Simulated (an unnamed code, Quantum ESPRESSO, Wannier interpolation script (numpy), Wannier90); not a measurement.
# 1T MoClI monolayer: anomalous Hall and Nernst conductivities from Wannier functions, part 2 of 3

Wanted: a Wannier model of 1T MoClI monolayer with spin–orbit coupling, checked against the run, and its Hall response.

Quantum ESPRESSO and Wannier90; PBE with U = 1 eV on Mo, plane waves, spinors with spin–orbit coupling; Wannier interpolation.

So far. Step 4 (The state with spin–orbit coupling): The run ends ferromagnetic, in the typed pattern.

### Step 8. Wannier90

Level of this step: PBE+U plane-wave DFT on spinors with spin-orbit coupling, PseudoDojo norm-conserving fully relativistic potentials; Wannier functions (Wannier90).

The subspace is chosen for smoothness across the zone with the frozen states kept; with no localisation steps the functions are the projections of the trial orbitals on that subspace.

The input, w.win:

```
num_wann = 28
num_bands = 94
exclude_bands = 1-8
dis_win_max = 18.09
dis_froz_max = 3.42
dis_num_iter = 40
dis_conv_tol = 1e-7
dis_mix_ratio = 0.8
num_iter = 0
conv_tol = 1e-6
conv_window = 4
num_print_cycles = 50
guiding_centres = true
spinors = true
spn_formatted = true
write_u_matrices = true
begin projections
f=0.000000,0.000000,0.506897:s;d
f=0.333333,0.666667,0.590645:s;p
f=0.666667,0.333333,0.402457:s;p
end projections
begin unit_cell_cart
ang
 3.81669847 0.00000000 -0.00000000
 -1.90834924 3.30535784 -0.00000000
 -0.00000000 -0.00000000 16.13000000
end unit_cell_cart
begin atoms_frac
Mo 0.00000000 0.00000000 0.50689743
Cl 0.33333333 0.66666667 0.59064548
I 0.66666667 0.33333333 0.40245709
end atoms_frac
mp_grid = 4 4 1
begin kpoints
 0.0000000000 0.0000000000 0.0000000000
 0.0000000000 0.2500000000 0.0000000000
 0.0000000000 0.5000000000 0.0000000000
 ... (the rest of the uniform mesh)
end kpoints
```

On the command line:

```console
> OMP_NUM_THREADS=1 mpirun -n 4 wannier90.x w > wannier90.out
```

The program printed:

```text
[excerpt: banners, tables of k-points and intermediate centres left out]
                                    SYSTEM
                                    ------
                              Lattice Vectors (Ang)
                    a_1     3.816698   0.000000  -0.000000
                    a_2    -1.908349   3.305358  -0.000000
                    a_3    -0.000000  -0.000000  16.130000
                   Unit Cell Volume:     203.48889  (Ang^3)
                        Reciprocal-Space Vectors (Ang^-1)
                    b_1     1.646236   0.950455   0.000000
                    b_2     0.000000   1.900909   0.000000
                    b_3     0.000000   0.000000   0.389534
 *----------------------------------------------------------------------------*
 |   Site       Fractional Coordinate          Cartesian Coordinate (Ang)     |
 +----------------------------------------------------------------------------+
 | mo   1   0.00000   0.00000   0.50690   |    0.00000   0.00000   8.17626    |
 | cl   1   0.33333   0.66667   0.59065   |   -0.00000   2.20357   9.52711    |
 | i    1   0.66667   0.33333   0.40246   |    1.90835   1.10179   6.49163    |
 *----------------------------------------------------------------------------*
                                ------------
[... cut ...]
  WF centre and spread   10  ( -0.000000, -0.008137,  8.144295 )     1.61946329
  WF centre and spread   11  ( -0.000000,  0.013166,  8.152017 )     1.41691614
  WF centre and spread   12  (  0.000000,  0.008161,  8.144296 )     1.61945814
  WF centre and spread   13  ( -0.000017,  2.203582,  9.518146 )     0.85070372
  WF centre and spread   14  ( -0.000017,  2.203582,  9.513520 )     0.88247383
  WF centre and spread   15  ( -0.000000,  2.203572,  9.508051 )     1.35235879
  WF centre and spread   16  ( -0.000000,  2.203572,  9.516668 )     1.28375411
  WF centre and spread   17  (  0.000017,  2.231180,  9.477873 )     1.40351541
  WF centre and spread   18  (  0.000017,  2.235324,  9.477293 )     1.40085922
  WF centre and spread   19  ( -0.000000,  2.175006,  9.477873 )     1.40353043
  WF centre and spread   20  ( -0.000000,  2.170744,  9.477293 )     1.40087841
  WF centre and spread   21  (  1.908367,  1.101776,  6.500080 )     1.27845998
  WF centre and spread   22  (  1.908367,  1.101776,  6.495306 )     1.20882169
  WF centre and spread   23  (  1.908350,  1.101785,  6.445875 )     2.17178436
  WF centre and spread   24  (  1.908350,  1.101786,  6.525782 )     2.02197723
  WF centre and spread   25  (  1.908332,  1.167857,  6.422237 )     1.89253959
  WF centre and spread   26  (  1.908335,  1.198733,  6.426178 )     1.84413905
  WF centre and spread   27  (  1.908350,  1.032614,  6.422241 )     1.89263565
  WF centre and spread   28  (  1.908351,  1.000639,  6.426179 )     1.84432253
  Sum of centres and spreads ( 15.266786, 26.433009,223.541621 )    45.07592950
         Spreads (Ang^2)       Omega I      =    33.985113600
        ================       Omega D      =     0.096000805
                               Omega OD     =    10.994815106
    Final Spread (Ang^2)       Omega Total  =    45.075929511
 Writing checkpoint file w.chk... done
 *---------------------------------------------------------------------------*
 |                               PLOTTING                                    |
 *---------------------------------------------------------------------------*
 *===========================================================================*
 *===========================================================================*
 All done: wannier90 exiting
```

Wannier90's subspace iteration was stopped at its cap, which is common practice; the check of the interpolation is the first test of the model.

Read from the output:

| Property | Result |
| --- | --- |
| gauge-invariant spread | 33.99 Å² |
| diagonal spread | 0.09600 Å² |
| off-diagonal spread | 10.99 Å² |
| total spread | 45.08 Å² |

### Step 9. Check of the interpolation

Before any sum the model is held against the path.

The input, w.win:

```
(the same file with)
geninterp = true
```

On the command line:

```console
> OMP_NUM_THREADS=1 postw90.x w > geninterp.out
```

The program printed:

```text
[excerpt: banners, tables of k-points and intermediate centres left out]
                                    SYSTEM
                                    ------
                              Lattice Vectors (Ang)
                    a_1     3.816698   0.000000  -0.000000
                    a_2    -1.908349   3.305358  -0.000000
                    a_3    -0.000000  -0.000000  16.130000
                   Unit Cell Volume:     203.48889  (Ang^3)
                        Reciprocal-Space Vectors (Ang^-1)
                    b_1     1.646236   0.950455   0.000000
                    b_2     0.000000   1.900909   0.000000
                    b_3     0.000000   0.000000   0.389534
 *----------------------------------------------------------------------------*
 |   Site       Fractional Coordinate          Cartesian Coordinate (Ang)     |
 +----------------------------------------------------------------------------+
 | mo   1   0.00000   0.00000   0.50690   |    0.00000   0.00000   8.17626    |
 | cl   1   0.33333   0.66667   0.59065   |   -0.00000   2.20357   9.52711    |
 | i    1   0.66667   0.33333   0.40246   |    1.90835   1.10179   6.49163    |
 *----------------------------------------------------------------------------*
 *-------------------------------- POSTW90 -----------------------------------*
 |  Number of Wannier Functions               :                28             |
 |  Number of electrons per state             :                 1             |
 |  Scissor shift applied to conduction bands :             0.000             |
 |  Number of valence bands                   :       not defined             |
 |  Fermi energy (eV)                         :             0.000             |
 |  Output verbosity (1=low, 5=high)          :                 1             |
[... cut ...]
 *----------------------------------------------------------------------------*
 *----------------------------------------------------------------------------*
 *------------------------Generic Band Interpolation--------------------------*
 |  Compute Properties at given k-points      :                 T             |
 |  Calculate band gradients                  :                 F             |
 |  Write data into a single file             :                 T             |
 *----------------------------------------------------------------------------*
 *---------------------------------- K-MESH ----------------------------------*
 +----------------------------------------------------------------------------+
 |                    Distance to Nearest-Neighbour Shells                    |
 |                    ------------------------------------                    |
 |          Shell             Distance (Ang^-1)          Multiplicity         |
 |          -----             -----------------          ------------         |
 +----------------------------------------------------------------------------+
 | The b-vectors are chosen automatically                                     |
 | The following shells are used:                       1,  2                 |
 +----------------------------------------------------------------------------+
 |                        Shell   # Nearest-Neighbours                        |
 |                        -----   --------------------                        |
 |                          1               2                                 |
 |                          2               6                                 |
 +----------------------------------------------------------------------------+
 | Completeness relation is fully satisfied [Eq. (B1), PRB 56, 12847 (1997)]  |
 +----------------------------------------------------------------------------+
 |                  b_k Vectors (Ang^-1) and Weights (Ang^2)                  |
 |                  ----------------------------------------                  |
 |            No.         b_k(x)      b_k(y)      b_k(z)        w_b           |
 |            ---        --------------------------------     --------        |
 +----------------------------------------------------------------------------+
 |                           b_k Directions (Ang^-1)                          |
 |                           -----------------------                          |
 |            No.           x           y           z                         |
 |            ---        --------------------------------                     |
 +----------------------------------------------------------------------------+
 Reading restart information from file w.chk :
 written on   at 23:25:23 ... done
 *---------------------------------------------------------------------------*
 |                      Generic Band Interpolation routines                  |
 *---------------------------------------------------------------------------*
 |                                All done.                                  |
 *---------------------------------------------------------------------------*
 *===========================================================================*
 *===========================================================================*
 All done: postw90 exiting
```

Wannier model against the run's bands. The electronic bands at the labelled points (eV, zero at the Fermi level; # counts the bands kept):

```csv
point,#11,#12,#13,#14,#15,#16,#17,#18
Γ,-2.08,-2.04,-1.71,-0.44,-0.35,0.26,1.08,1.30
halfway,-2.24,-1.40,-1.17,-0.57,0.45,0.66,0.79,1.13
M,-2.48,-1.26,-1.10,-0.85,0.94,1.20,1.34,1.66
halfway,-2.01,-1.27,-1.19,-0.28,0.79,0.87,1.10,1.51
K,-1.78,-1.37,-1.18,0.34,0.57,0.66,0.77,1.45
halfway,-1.98,-1.55,-1.04,-0.17,0.23,0.76,0.94,1.09
Γ,-2.08,-2.04,-1.71,-0.44,-0.35,0.26,1.08,1.30
```

The same for DFT:

```csv
point,#11,#12,#13,#14,#15,#16,#17,#18
Γ,-2.08,-2.04,-1.71,-0.44,-0.35,0.26,1.08,1.30
M,-2.48,-1.26,-1.10,-0.85,0.94,1.20,1.34,1.66
K,-1.75,-1.35,-1.14,0.33,0.57,0.68,0.80,1.44
Γ,-2.08,-2.04,-1.71,-0.44,-0.35,0.26,1.08,1.30
```

Numbers from this step:

* miss along the path near the Fermi energy, r.m.s.: 0.0201 eV
* miss along the path near the Fermi energy, largest: 0.0753 eV

### Step 10. Hall conductivity by postw90

postw90 sums the same curvature point by point at zero temperature, here on a coarse mesh as a check of size and sign.

The input, w.win:

```
(the same file with)
berry = true
berry_task = ahc
berry_kmesh = 48 48 1
berry_curv_adpt_kmesh = 5
berry_curv_adpt_kmesh_thresh = 50
fermi_energy_min = 0.2393
fermi_energy_max = 2.2393
fermi_energy_step = 0.1
```

On the command line:

```console
> OMP_NUM_THREADS=1 mpirun -n 4 postw90.x w > ahc.out
```

The program printed:

```text
[excerpt: banners, tables of k-points and intermediate centres left out]
                                    SYSTEM
                                    ------
                              Lattice Vectors (Ang)
                    a_1     3.816698   0.000000  -0.000000
                    a_2    -1.908349   3.305358  -0.000000
                    a_3    -0.000000  -0.000000  16.130000
                   Unit Cell Volume:     203.48889  (Ang^3)
                        Reciprocal-Space Vectors (Ang^-1)
                    b_1     1.646236   0.950455   0.000000
                    b_2     0.000000   1.900909   0.000000
                    b_3     0.000000   0.000000   0.389534
 *----------------------------------------------------------------------------*
 |   Site       Fractional Coordinate          Cartesian Coordinate (Ang)     |
 +----------------------------------------------------------------------------+
 | mo   1   0.00000   0.00000   0.50690   |    0.00000   0.00000   8.17626    |
 | cl   1   0.33333   0.66667   0.59065   |   -0.00000   2.20357   9.52711    |
 | i    1   0.66667   0.33333   0.40246   |    1.90835   1.10179   6.49163    |
 *----------------------------------------------------------------------------*
 *-------------------------------- POSTW90 -----------------------------------*
 |  Number of Wannier Functions               :                28             |
 |  Number of electrons per state             :                 1             |
 |  Scissor shift applied to conduction bands :             0.000             |
 |  Number of valence bands                   :       not defined             |
 |  Fermi energy     :      21 steps from    0.239 to    2.239 eV             |
 |  Output verbosity (1=low, 5=high)          :                 1             |
[... cut ...]
 ==========    -0.0038     0.0689  -118.6030
 Fermi energy (ev):    1.2393
  Points triggering refinement:    2( 0.09%)
 AHC (S/cm)       x          y          z
 ==========    -0.0019     0.0605   -49.3985
 Fermi energy (ev):    1.3393
  Points triggering refinement:    0( 0.00%)
 AHC (S/cm)       x          y          z
 ==========     0.0274     0.0569   -62.1313
 Fermi energy (ev):    1.4393
  Points triggering refinement:    0( 0.00%)
 AHC (S/cm)       x          y          z
 ==========    -0.0015    -0.0414   -84.3567
 Fermi energy (ev):    1.5393
  Points triggering refinement:    0( 0.00%)
 AHC (S/cm)       x          y          z
 ==========     0.0149    -0.0807  -115.0904
 Fermi energy (ev):    1.6393
  Points triggering refinement:    5( 0.22%)
 AHC (S/cm)       x          y          z
 ==========     0.0043    -0.1308  -146.3881
 Fermi energy (ev):    1.7393
  Points triggering refinement:    3( 0.13%)
 AHC (S/cm)       x          y          z
 ==========     0.0134    -0.1323  -139.7531
 Fermi energy (ev):    1.8393
  Points triggering refinement:   10( 0.43%)
 AHC (S/cm)       x          y          z
 ==========     0.0775    -0.2189  -199.7338
 Fermi energy (ev):    1.9393
  Points triggering refinement:   22( 0.95%)
 AHC (S/cm)       x          y          z
 ==========     0.3216     0.2922  -166.7157
 Fermi energy (ev):    2.0393
  Points triggering refinement:   55( 2.39%)
 AHC (S/cm)       x          y          z
 ==========    -0.0219     0.0860   -17.8073
 Fermi energy (ev):    2.1393
  Points triggering refinement:   62( 2.69%)
 AHC (S/cm)       x          y          z
 ==========     0.1078    -0.2983  -198.2931
 Fermi energy (ev):    2.2393
  Points triggering refinement:   18( 0.78%)
 AHC (S/cm)       x          y          z
 ==========     0.3367    -0.4147  -263.4283
 *===========================================================================*
 *===========================================================================*
 All done: postw90 exiting
```

T = 0 K, mesh [48, 48, 1]. Table of anomalous Hall conductivity, xy by shift of the Fermi energy, zero at the Fermi energy typed for the model:

```csv
shift of the Fermi energy (eV),"anomalous Hall conductivity, xy (e²/h)"
-1.000,0
-0.900,0
-0.800,-0.002
-0.700,-0.006
-0.600,-0.01
-0.500,-0.012
-0.400,-0.12
-0.300,-0.21
-0.200,0.015
-0.100,-0.494
0.000,-0.206
0.100,-0.259
0.200,-0.351
0.300,-0.479
0.400,-0.61
0.500,-0.582
0.600,-0.831
0.700,-0.694
0.800,-0.074
0.900,-0.826
1.000,-1.10
```

The scan is centred on the Fermi energy typed for the model. At zero temperature and on this coarse mesh it is a rough check: at zero shift it gives -0.206 against -0.304 from the script's dense sum.

(Continued in part 3 of 3.)

[Logs and program files are shortened in this print: banners, set-up blocks, solver, clock and traceback lines can be left out without a mark of their own.]

[Logs are printed without paths, hosts, clocks, repeated set-up lines and the standing remarks that a program may print on its own settings, such as how far it seeks lower states.]

[Hosts, paths, dates, database ids (printed as entryN), source tags and the programs' standing remarks are cut or masked in the printed files.]

[Where a cell is said to come from a database of computed structures, the database is the Materials Project.]

[Lattice constants of own cells that a recipe calls measured were typed without a cited source.]

[This study's Quantum ESPRESSO runs used version 7.5.]
